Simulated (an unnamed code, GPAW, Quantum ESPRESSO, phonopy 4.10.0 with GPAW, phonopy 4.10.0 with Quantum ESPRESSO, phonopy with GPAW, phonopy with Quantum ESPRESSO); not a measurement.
# MgI2 (P-3m1): zone-centre modes from displaced atoms

Wanted: relaxed cell and Γ modes of MgI2 (P-3m1), from more than one program.

Main program and level: Quantum ESPRESSO 7.5; DFT LDA, plane waves, GBRV ultrasoft pseudopotentials (first level).

### Step 1. Starting point

The cell holds 3 atoms: 1 Mg and 2 I. Cell: a = 4.150 Å, b = 4.150 Å, c = 20.000 Å, α = 90.0°, β = 90.0°, γ = 120.0°. Vacuum lies along c.

### Step 2. A probe with smearing

A cheap run with smearing and empty bands tells whether the crystal has a gap, which sets the smearing width and the k meshes later on.

This step: DFT LDA, scalar-relativistic, plane waves, PAW; PAW set soft_1 (unnamed code).

input.yaml reads:

```yaml
crystal:
  lattice:
    - [4.15, 0.0, 0.0]
    - [-2.075, 3.59401, 0.0]
    - [0.0, 0.0, 20.0]
  atoms:
    - { symbol: Mg, position: [0.0, 0.0, 0.5] }
    - { symbol: I, position: [0.333333, 0.666667, 0.5825] }
    - { symbol: I, position: [0.666667, 0.333333, 0.4175] }
kpoints:
  mp_grid: { grid: [6, 6, 1] }
hamiltonian:
  xc: lda
  pseudopotentials: { kind: paw, paw: { folder: soft_1 }, xc_functional: pbe }
scf:
  occupations: { method: gaussian, width: 0.1 }
output:
  forces: true
  stress: true
  eigenvalues: true
```

On the command line:

```bash
$ dft run input.yaml --threads 2 --pin off --max-ram 5120MiB --backend cpu --events-out ev --progress --plain --runs-dir out
```

Numbers of over 12 decimals in the logs are rounded to 6 here.

The program printed:

```text
Warning: the atoms were moved onto the symmetric positions of the space group found under crystal.symmetry.tolerance 1.0e-5 (fractional; no operation is sought that the atoms, as they stand in a round, miss by more than twice it, and no atom is moved by as much as it), and the run uses the moved positions. Before a round's move an operation carried an atom to 4.15e-6 Å from where it should land, the largest such dist [...]
Engine: dft, aarch64-unknown-linux-gnu
Pseudopotentials: kind: paw
Pseudopotential: Mg, paw, valence charge 10, recommended cutoff 420 eV (normal), soft_1/Mg.paw
Pseudopotential: I, paw, valence charge 17, recommended cutoff 420 eV (normal), soft_1/I.paw
Functional definition: SPW92
  exchange = slater_x
  correlation = pw_c
Crystal: 3 atoms, lattice volume = 298.303 Å³
Basis set: ecut = 420 eV, 5725 PW (Γ)
Bands: 27, of which v1, the nominal top of the filled ones, is band 22 counted from 1 (21 counted from 0)
[...]
E_smearing   = -0.000000  (= −TS)
  E_closure    = 0.000000  (closes the sum)
  Σ components = -16616.576292   (vs F -16616.576292, Δ=0.00e0)
--- Forces (eV/Å), atoms counted from 1 ---
  atom   1  Mg     0.00000000     0.00000000     0.00000000
  atom   2  I      0.00000000    -0.00000000    -0.11232398
  atom   3  I      0.00000000     0.00000000     0.11232398
  max |Σ_I F_I| component: 1.39e-17 eV/Å
--- Stress (GPa, compression-positive) ---
       -0.460794       0.000000      -0.000000
        0.000000      -0.460794      -0.000000
       -0.000000      -0.000000      -0.198680
  P = ⅓ Tr σ = -0.3734 GPa (-3.734 kbar)
--- Band table (eV; the first three rows and the last of 7) ---
  k-point 0: bands = [... 18 lower, -3.0527, -3.0527, -2.7599, -2.7599, 1.1757, 2.0022, 3.4346, 3.4672, ... 1 higher]
  k-point 1: bands = [... 18 lower, -3.5607, -3.3544, -3.2487, -2.8406, 1.8724, 2.6274, 3.3833, 3.4784, ... 1 higher]
  k-point 2: bands = [... 18 lower, -4.2705, -3.7869, -3.2979, -3.0828, 1.2299, 2.6504, 3.2378, 4.2018, ... 1 higher]
  k-point 6: bands = [... 18 lower, -5.2481, -4.7067, -3.5018, -3.5018, 1.6622, 3.7143, 3.7143, 5.1438, ... 1 higher]
[key lines of the parts left out:]
SCF converged after 7 iterations
Free energy (F): -16616.576292 eV
Fermi energy:    -0.986438 eV
```

Wall time 1.8 s (2 threads of Arm Neoverse V1, shared host); peak memory 0.43 GiB; 3.3 s of CPU time.

Worked out from the results:

* gap on the k-mesh: 3.548 eV
* area per atom: 4.972 Å²

A gap of 3.5 eV opens on this mesh, so the crystal is taken as an insulator.

### Step 3. Relaxing the cell, Quantum ESPRESSO LDA

A level has its own equilibrium cell, which is sought here; levels that aren't relaxed below take the first one's cell. Plane waves with GBRV ultrasoft potentials: the basis doesn't move with the atoms and converges with the cutoff.

This step: DFT LDA, plane waves, GBRV ultrasoft pseudopotentials (Quantum ESPRESSO 7.5).

relax.py reads:

```python
import os
import numpy as np
from ase.io import read, write
from ase.calculators.espresso import Espresso, EspressoProfile
from ase.constraints import FixSymmetry
from ase.optimize import BFGS
from ase.filters import FrechetCellFilter

def calculator(label):
    return Espresso(profile=EspressoProfile(command='mpirun -n 2 pw.x -nk 2', pseudo_dir=os.path.abspath('pseudo')), directory=label,
                    pseudopotentials={'Mg': 'Mg.upf', 'I': 'I.upf'}, kpts=(6, 6, 1),
                    input_data=dict(ecutwfc=61.0, ecutrho=366.0, occupations='smearing', smearing='gaussian', degauss=0.002, conv_thr=1e-10,
                                    mixing_beta=0.7, electron_maxstep=200, tprnfor=True, tstress=True))

atoms = read('POSCAR')
atoms.set_constraint(FixSymmetry(atoms, symprec=1e-3))
atoms.calc = calculator('relax')
opt = BFGS(FrechetCellFilter(atoms, mask=[1, 1, 0, 0, 0, 1]), trajectory='relax.traj')
if not opt.run(fmax=0.002, steps=80):
    raise RuntimeError('relaxation not converged')
print('cell', atoms.cell.cellpar().round(4), 'volume per atom', round(atoms.get_volume() / len(atoms), 4))
```

POSCAR reads:

```
Mg I 
 1.0000000000000000
     4.1500000000000004    0.0000000000000000    0.0000000000000000
    -2.0750000000000002    3.5940099999999999    0.0000000000000000
     0.0000000000000000    0.0000000000000000   20.0000000000000000
 Mg  I  
   1   2
Direct
  0.0000000000000000  0.0000000000000000  0.5000000000000000
  0.3333330000000000  0.6666670000000000  0.5825000000000000
  0.6666670000000000  0.3333329999999999  0.4175000000000000
```

On the command line:

```bash
$ python relax.py
```

The program printed:

```text
[banners, grids, parts of the stress and lines that vanish by symmetry left out]
[clock times left out]
Step          Energy          fmax
BFGS:    0    -3465.047438        0.286944
BFGS:    1    -3465.049958        0.262398
BFGS:    2    -3465.061089        0.082898
BFGS:    3    -3465.061276        0.071838
[...]
BFGS:    7    -3465.063110        0.003500
BFGS:    8    -3465.063120        0.000310
cell [  4.071   4.071  20.     90.     90.    120.   ] volume per atom 95.6849
```

Step by step:

| step | energy less that of the first step (eV) | largest force (eV/Å) | volume (Å³) |
| --- | --- | --- | --- |
| 1 | 0.0000 | 0.1090 | 298.30 |
| 2 | -0.0025 | 0.0914 | 297.49 |
| 3 | -0.0137 | 0.0829 | 289.72 |
| 4 | -0.0138 | 0.0718 | 289.91 |
| 5 | -0.0147 | 0.0300 | 289.84 |
| 6 | -0.0154 | 0.0017 | 288.85 |
| 7 | -0.0156 | 0.0100 | 287.57 |
| 8 | -0.0157 | 0.0035 | 287.10 |
| 9 | -0.0157 | 0.0003 | 287.05 |

| cell as run | before | after | change |
| --- | --- | --- | --- |
| a (Å) | 4.150 | 4.071 | -1.9 % |
| b (Å) | 4.150 | 4.071 | -1.9 % |

Final coordinates:

```
CELL_PARAMETERS angstrom
4.07101 0.00000 0.00000
-2.03550 3.52560 0.00000
0.00000 0.00000 20.00000
ATOMIC_POSITIONS crystal
Mg 0.00000 0.00000 0.50000
I 0.33333 0.66667 0.58286
I 0.66667 0.33333 0.41714
```

Numbers from this step:

| Quantity | Value |
| --- | --- |
| area per atom | 4.784 Å² |

The cutoff is raised for this step, since the stress converges more slowly than the forces and a low one would shrink the cell.

### Step 4. Displaced cells, Quantum ESPRESSO LDA (own cell)

At the zone centre all cells move alike, so single atoms of the unit cell are moved, by 0.02 Å along the few directions that symmetry leaves unlike. In this tall cell the chosen directions point almost along c, so the in-plane shifts are only some thousandths of an Å and the in-plane and shear modes carry more noise.

forces.py reads:

```python
import os
import numpy as np
from ase.io import read, write
from ase.calculators.espresso import Espresso, EspressoProfile
from glob import glob

def calculator(label):
    return Espresso(profile=EspressoProfile(command='mpirun -n 2 pw.x -nk 2', pseudo_dir=os.path.abspath('pseudo')), directory=label,
                    pseudopotentials={'Mg': 'Mg.upf', 'I': 'I.upf'}, kpts=(6, 6, 1),
                    input_data=dict(ecutwfc=45.0, ecutrho=270.0, occupations='smearing', smearing='gaussian', degauss=0.002, conv_thr=1e-10,
                                    mixing_beta=0.7, electron_maxstep=200, tprnfor=True, tstress=False))

forces = []
for name in sorted(glob('POSCAR-*')):
    atoms = read(name, format='vasp')
    atoms.calc = calculator(name.replace('POSCAR', 'disp'))
    forces.append(atoms.get_forces())
    print(name, 'energy', round(atoms.get_potential_energy(), 6), 'eV  largest force', round(float(abs(forces[-1]).max()), 5), 'eV/A', flush=True)
np.save('forces.npy', np.array(forces))
```

POSCAR reads:

```
Mg I 
 1.0000000000000000
     4.0710087270041369    0.0000000000000000    0.0000000000000000
    -2.0355043885020687    3.5255969621799750    0.0000000000000000
     0.0000000000000000    0.0000000000000000   20.0000000000000000
 Mg  I  
   1   2
Direct
  0.0000000000000000  0.0000000000000000  0.5000000000000000
  0.3333333333333333  0.6666666666666665  0.5828578000000001
  0.6666666666666666  0.3333333333333333  0.4171422000000000
```

displace.py reads:

```python
import phonopy
from phonopy.interface.calculator import read_crystal_structure, write_supercells_with_displacements

cell, info = read_crystal_structure('POSCAR', interface_mode='vasp')
ph = phonopy.Phonopy(cell, supercell_matrix=[1, 1, 1], primitive_matrix='P')
ph.generate_displacements(distance=0.02)
write_supercells_with_displacements('vasp', ph.supercell, ph.supercells_with_displacements)
ph.save('phonopy_disp.yaml')
print(len(ph.supercells_with_displacements), 'displaced supercells of', len(ph.supercell), 'atoms')
```

On the command line:

```bash
$ python displace.py
$ python forces.py
```

The program printed:

```text
POSCAR-001 energy -3465.058798 eV  largest force 0.13851 eV/A
POSCAR-002 energy -3465.059278 eV  largest force 0.08596 eV/A
POSCAR-003 energy -3465.059289 eV  largest force 0.08706 eV/A
```

The largest force components lie between 0.086 and 0.14 eV/Å. The forces are taken at 45 Ry, well under the cutoff of the relaxation, so they carry a larger basis error.

### Step 5. From forces to phonons, Quantum ESPRESSO LDA (own cell)

Forces over shifts give the constants, symmetry fills in the rest, and the drift of the forces is removed so that the acoustic modes vanish at Γ.

phonons.py reads:

```python
import numpy as np
import phonopy

ph = phonopy.load('phonopy_disp.yaml', produce_fc=False, is_nac=False)
f = np.load('forces.npy')
ph.forces = f - f.mean(axis=1, keepdims=True)
ph.produce_force_constants()
ph.symmetrize_force_constants()
ph.run_qpoints([[0, 0, 0]])
print('THz', np.round(ph.qpoints.frequencies[0], 3))
ph.set_irreps([0, 0, 0], degeneracy_tolerance=0.05)
ph.show_irreps()
```

On the command line:

```bash
$ python phonons.py
```

The program printed:

```text
THz [-0.     0.     0.     1.946  1.946  3.192  5.58   5.58   8.826]

-------------------------------
  Irreducible representations
-------------------------------
q-point: [0. 0. 0.]
Point group: -3m
Point group at q-point: -3m

Original rotation matrices:

     1         2         3         4         5         6
 --------  --------  --------  --------  --------  --------
  1  0  0  -1  0  0   0 -1  0   0  1  0  -1  1  0   1 -1  0
  0  1  0   0 -1  0   1 -1  0  -1  1  0  -1  0  0   1  0  0
  0  0  1   0  0 -1   0  0  1   0  0 -1   0  0  1   0  0 -1

     7         8         9        10        11        12
 --------  --------  --------  --------  --------  --------
  0  1  0   0 -1  0   1 -1  0  -1  1  0  -1  0  0   1  0  0
  1  0  0  -1  0  0   0 -1  0   0  1  0  -1  1  0   1 -1  0
  0  0 -1   0  0  1   0  0 -1   0  0  1   0  0 -1   0  0  1

Transformation matrix:

 1.000  0.000  0.000
 0.000  1.000  0.000
 0.000  0.000  1.000

Rotation matrices after transformation matrix:

     E         i        C3        S6        C3        S6
 --------  --------  --------  --------  --------  --------
  1  0  0  -1  0  0   0 -1  0   0  1  0  -1  1  0   1 -1  0
  0  1  0   0 -1  0   1 -1  0  -1  1  0  -1  0  0   1  0  0
  0  0  1   0  0 -1   0  0  1   0  0 -1   0  0  1   0  0 -1

    C2'       sgd       C2'       sgd       C2'       sgd
 --------  --------  --------  --------  --------  --------
  0  1  0   0 -1  0   1 -1  0  -1  1  0  -1  0  0   1  0  0
  1  0  0  -1  0  0   0 -1  0   0  1  0  -1  1  0   1 -1  0
  0  0 -1   0  0  1   0  0 -1   0  0  1   0  0 -1   0  0  1

Character table:

  1 (  -0.000): Not found. Try adjusting tolerance value in IRREPS.
    ( 3,   0.0) ( 3, 180.0) ( 0,   0.0) ( 0,   0.0) ( 0,   0.0) ( 0,   0.0)
    ( 1, 180.0) ( 1,   0.0) ( 1, 180.0) ( 1,   0.0) ( 1, 180.0) ( 1,   0.0)

  4 (   1.946): Eg
    ( 2,   0.0) ( 2,   0.0) ( 1, 180.0) ( 1, 180.0) ( 1, 180.0) ( 1, 180.0)
    ( 0,   0.0) ( 0,   0.0) ( 0,   0.0) ( 0,   0.0) ( 0,   0.0) ( 0,   0.0)

  6 (   3.192): A1g
    ( 1,   0.0) ( 1,   0.0) ( 1,   0.0) ( 1,   0.0) ( 1,   0.0) ( 1,   0.0)
    ( 1,   0.0) ( 1,   0.0) ( 1,   0.0) ( 1,   0.0) ( 1,   0.0) ( 1,   0.0)

  7 (   5.580): Eu
    ( 2,   0.0) ( 2, 180.0) ( 1, 180.0) ( 1,   0.0) ( 1, 180.0) ( 1,   0.0)
    ( 0,   0.0) ( 0,   0.0) ( 0,   0.0) ( 0,   0.0) ( 0,   0.0) ( 0,   0.0)

  9 (   8.826): A2u
    ( 1,   0.0) ( 1, 180.0) ( 1,   0.0) ( 1, 180.0) ( 1,   0.0) ( 1, 180.0)
    ( 1, 180.0) ( 1,   0.0) ( 1, 180.0) ( 1,   0.0) ( 1, 180.0) ( 1,   0.0)
```

Numbers from this step:

* highest optical zone-centre mode (no LO-TO term): 294.4 cm⁻¹
* lowest optical zone-centre mode: 64.9 cm⁻¹

No LO-TO term; unit eigenvectors of the mass-weighted matrix. The modes at Γ (shares of kinetic energy by element, %):

| mode | frequency (cm⁻¹) | Mg % | I % |
| --- | --- | --- | --- |
| 1 | 0.0 | 9 | 91 |
| 2 | 0.0 | 9 | 91 |
| 3 | 0.0 | 9 | 91 |
| 4 | 64.9 | 0 | 100 |
| 5 | 64.9 | 0 | 100 |
| 6 | 106.5 | 0 | 100 |
| 7 | 186.1 | 91 | 9 |
| 8 | 186.1 | 91 | 9 |
| 9 | 294.4 | 91 | 9 |

Displacements in mode 4 (64.9 cm⁻¹), the largest set to 1:
```
Mg1  0.00  0.00  0.00
I2  -0.16  1.00  0.00
I3   0.16 -1.00  0.00
```

Displacements in mode 9 (294.4 cm⁻¹), the largest set to 1:
```
Mg1  0.00  0.00  1.00
I2   0.00  0.00 -0.10
I3   0.00  0.00 -0.10
```

The lowest optical mode at Γ lies at 65 cm⁻¹.

### Step 6. The level's own cell, GPAW LDA

A level has its own equilibrium cell, which is sought here; levels that aren't relaxed below take the first one's cell. Plane waves don't move with the atoms and converge with the cutoff; the PAW setups add fixed atomic parts.

This step: DFT LDA, scalar-relativistic, plane waves, GPAW PAW setups (GPAW 26.7.0).

relax.py reads:

```python
import os
import numpy as np
from ase.io import read, write
from gpaw import GPAW, PW, FermiDirac
from ase.constraints import FixSymmetry
from ase.optimize import BFGS
from ase.filters import FrechetCellFilter

def calculator(label):
    return GPAW(mode=PW(850), xc='LDA', kpts={'size': (6, 6, 1), 'gamma': True}, occupations=FermiDirac(0.01),
                convergence={'forces': 1e-4, 'density': 1e-7}, maxiter=200, txt=label + '.txt')

atoms = read('POSCAR')
atoms.set_constraint(FixSymmetry(atoms, symprec=1e-3))
atoms.calc = calculator('relax')
opt = BFGS(FrechetCellFilter(atoms, mask=[1, 1, 0, 0, 0, 1]), trajectory='relax.traj')
if not opt.run(fmax=0.002, steps=80):
    raise RuntimeError('relaxation not converged')
print('cell', atoms.cell.cellpar().round(4), 'volume per atom', round(atoms.get_volume() / len(atoms), 4))
```

POSCAR is that of step 4.

On the command line:

```bash
$ mpirun -n 2 gpaw python relax.py
```

The program printed:

```text
[clock times left out]
Step          Energy          fmax
BFGS:    0       -9.038211        0.011189
BFGS:    1       -9.038214        0.010178
BFGS:    2       -9.038231        0.003438
BFGS:    3       -9.038232        0.003405
BFGS:    4       -9.038235        0.001385
cell [  4.0742   4.0742  20.      90.      90.     120.    ] volume per atom 95.8356
cell [  4.0742   4.0742  20.      90.      90.     120.    ] volume per atom 95.8356
```

Little changed from the start: no atom moved by 0.005 Å and no cell edge by 0.1 %.

Worked out from the results:

```yaml
area_per_atom: 4.792 Å²
```

The cutoff is raised for this step, since the stress converges more slowly than the forces and a low one would shrink the cell.

### Step 7. Forces on displaced atoms, GPAW LDA (own cell)

In this tall cell the chosen directions point almost along c, so the in-plane shifts are only some thousandths of an Å and the in-plane and shear modes carry more noise.

forces.py reads:

```python
import os
import numpy as np
from ase.io import read, write
from gpaw import GPAW, PW, FermiDirac
from glob import glob
from ase.parallel import parprint, world

def calculator(label):
    return GPAW(mode=PW(650), xc='LDA', kpts={'size': (6, 6, 1), 'gamma': True}, occupations=FermiDirac(0.01),
                convergence={'forces': 1e-4, 'density': 1e-7}, maxiter=200, txt=label + '.txt')

forces = []
for name in sorted(glob('POSCAR-*')):
    atoms = read(name, format='vasp')
    atoms.calc = calculator(name.replace('POSCAR', 'disp'))
    forces.append(atoms.get_forces())
    parprint(name, 'energy', round(atoms.get_potential_energy(), 6), 'eV  largest force', round(float(abs(forces[-1]).max()), 5), 'eV/A', flush=True)
if world.rank == 0:
    np.save('forces.npy', np.array(forces))
```

POSCAR reads:

```
Mg I 
 1.0000000000000000
     4.0742123775909773    0.0000000000000000    0.0000000000000000
    -2.0371061887954887    3.5283714194067843    0.0000000000000000
     0.0000000000000000    0.0000000000000000   20.0000000000000000
 Mg  I  
   1   2
Direct
  0.0000000000000000  0.0000000000000000  0.5000000000000000
  0.3333333333333334  0.6666666666666667  0.5828392999999999
  0.6666666666666667  0.3333333333333334  0.4171607000000000
```

displace.py is that of step 4.

On the command line:

```bash
$ python displace.py
$ mpirun -n 2 gpaw python forces.py
```

The program printed:

```text
POSCAR-001 energy -9.036285 eV  largest force 0.13846 eV/A
POSCAR-002 energy -9.036784 eV  largest force 0.08695 eV/A
POSCAR-003 energy -9.036822 eV  largest force 0.08605 eV/A
```

Worked out from the results:

```yaml
net_force_left_over_by_displaced_cell: 1.00e-5, 0, 0 eV/Å
```

The largest force components lie between 0.086 and 0.14 eV/Å. The forces are taken at 650 eV, well under the cutoff of the relaxation, so they carry a larger basis error.

### Step 8. Force constants by phonopy, GPAW LDA (own cell)

phonons.py is that of step 5.

On the command line:

```bash
$ python phonons.py
```

The program printed:

```text
THz [-0.     0.     0.     1.94   1.94   3.193  5.558  5.558  8.823]

-------------------------------
  Irreducible representations
-------------------------------
q-point: [0. 0. 0.]
Point group: -3m
Point group at q-point: -3m

Original rotation matrices:

     1         2         3         4         5         6
 --------  --------  --------  --------  --------  --------
  1  0  0  -1  0  0   0 -1  0   0  1  0  -1  1  0   1 -1  0
  0  1  0   0 -1  0   1 -1  0  -1  1  0  -1  0  0   1  0  0
  0  0  1   0  0 -1   0  0  1   0  0 -1   0  0  1   0  0 -1

     7         8         9        10        11        12
 --------  --------  --------  --------  --------  --------
  0  1  0   0 -1  0   1 -1  0  -1  1  0  -1  0  0   1  0  0
  1  0  0  -1  0  0   0 -1  0   0  1  0  -1  1  0   1 -1  0
  0  0 -1   0  0  1   0  0 -1   0  0  1   0  0 -1   0  0  1

Transformation matrix:

 1.000  0.000  0.000
 0.000  1.000  0.000
 0.000  0.000  1.000

Rotation matrices after transformation matrix:

     E         i        C3        S6        C3        S6
 --------  --------  --------  --------  --------  --------
  1  0  0  -1  0  0   0 -1  0   0  1  0  -1  1  0   1 -1  0
  0  1  0   0 -1  0   1 -1  0  -1  1  0  -1  0  0   1  0  0
  0  0  1   0  0 -1   0  0  1   0  0 -1   0  0  1   0  0 -1

    C2'       sgd       C2'       sgd       C2'       sgd
 --------  --------  --------  --------  --------  --------
  0  1  0   0 -1  0   1 -1  0  -1  1  0  -1  0  0   1  0  0
  1  0  0  -1  0  0   0 -1  0   0  1  0  -1  1  0   1 -1  0
  0  0 -1   0  0  1   0  0 -1   0  0  1   0  0 -1   0  0  1

Character table:

  1 (  -0.000): Not found. Try adjusting tolerance value in IRREPS.
    ( 3,   0.0) ( 3, 180.0) ( 0,   0.0) ( 0,   0.0) ( 0,   0.0) ( 0,   0.0)
    ( 1, 180.0) ( 1,   0.0) ( 1, 180.0) ( 1,   0.0) ( 1, 180.0) ( 1,   0.0)

  4 (   1.940): Eg
    ( 2,   0.0) ( 2,   0.0) ( 1, 180.0) ( 1, 180.0) ( 1, 180.0) ( 1, 180.0)
    ( 0,   0.0) ( 0,   0.0) ( 0,   0.0) ( 0,   0.0) ( 0,   0.0) ( 0,   0.0)

  6 (   3.193): A1g
    ( 1,   0.0) ( 1,   0.0) ( 1,   0.0) ( 1,   0.0) ( 1,   0.0) ( 1,   0.0)
    ( 1,   0.0) ( 1,   0.0) ( 1,   0.0) ( 1,   0.0) ( 1,   0.0) ( 1,   0.0)

  7 (   5.558): Eu
    ( 2,   0.0) ( 2, 180.0) ( 1, 180.0) ( 1,   0.0) ( 1, 180.0) ( 1,   0.0)
    ( 0,   0.0) ( 0,   0.0) ( 0,   0.0) ( 0,   0.0) ( 0,   0.0) ( 0,   0.0)

  9 (   8.823): A2u
    ( 1,   0.0) ( 1, 180.0) ( 1,   0.0) ( 1, 180.0) ( 1,   0.0) ( 1, 180.0)
    ( 1, 180.0) ( 1,   0.0) ( 1, 180.0) ( 1,   0.0) ( 1, 180.0) ( 1,   0.0)
```

Numbers from this step:

```
highest optical zone-centre mode (no LO-TO term) : 294.3 cm⁻¹
lowest optical zone-centre mode                  : 64.71 cm⁻¹
```

No LO-TO term; unit eigenvectors of the mass-weighted matrix. The modes at Γ (shares of kinetic energy by element, %):

| mode | frequency (cm⁻¹) | Mg % | I % |
| --- | --- | --- | --- |
| 1 | 0.0 | 9 | 91 |
| 2 | 0.0 | 9 | 91 |
| 3 | 0.0 | 9 | 91 |
| 4 | 64.7 | 0 | 100 |
| 5 | 64.7 | 0 | 100 |
| 6 | 106.5 | 0 | 100 |
| 7 | 185.4 | 91 | 9 |
| 8 | 185.4 | 91 | 9 |
| 9 | 294.3 | 91 | 9 |

The highest optical mode goes from 294.4 cm⁻¹ in the first level to 294.3 cm⁻¹, in a cell 0.2 % larger.

[end of part 1 of 2]

[Host names and launcher messages were left out of these logs when they were recorded.]

[Logs are printed without paths, hosts, clocks, repeated set-up lines and the standing remarks that a program may print on its own settings, such as how far it seeks lower states.]

[Hosts, paths, dates, database ids (printed as entryN), source tags and the programs' standing remarks are cut or masked in the printed files.]
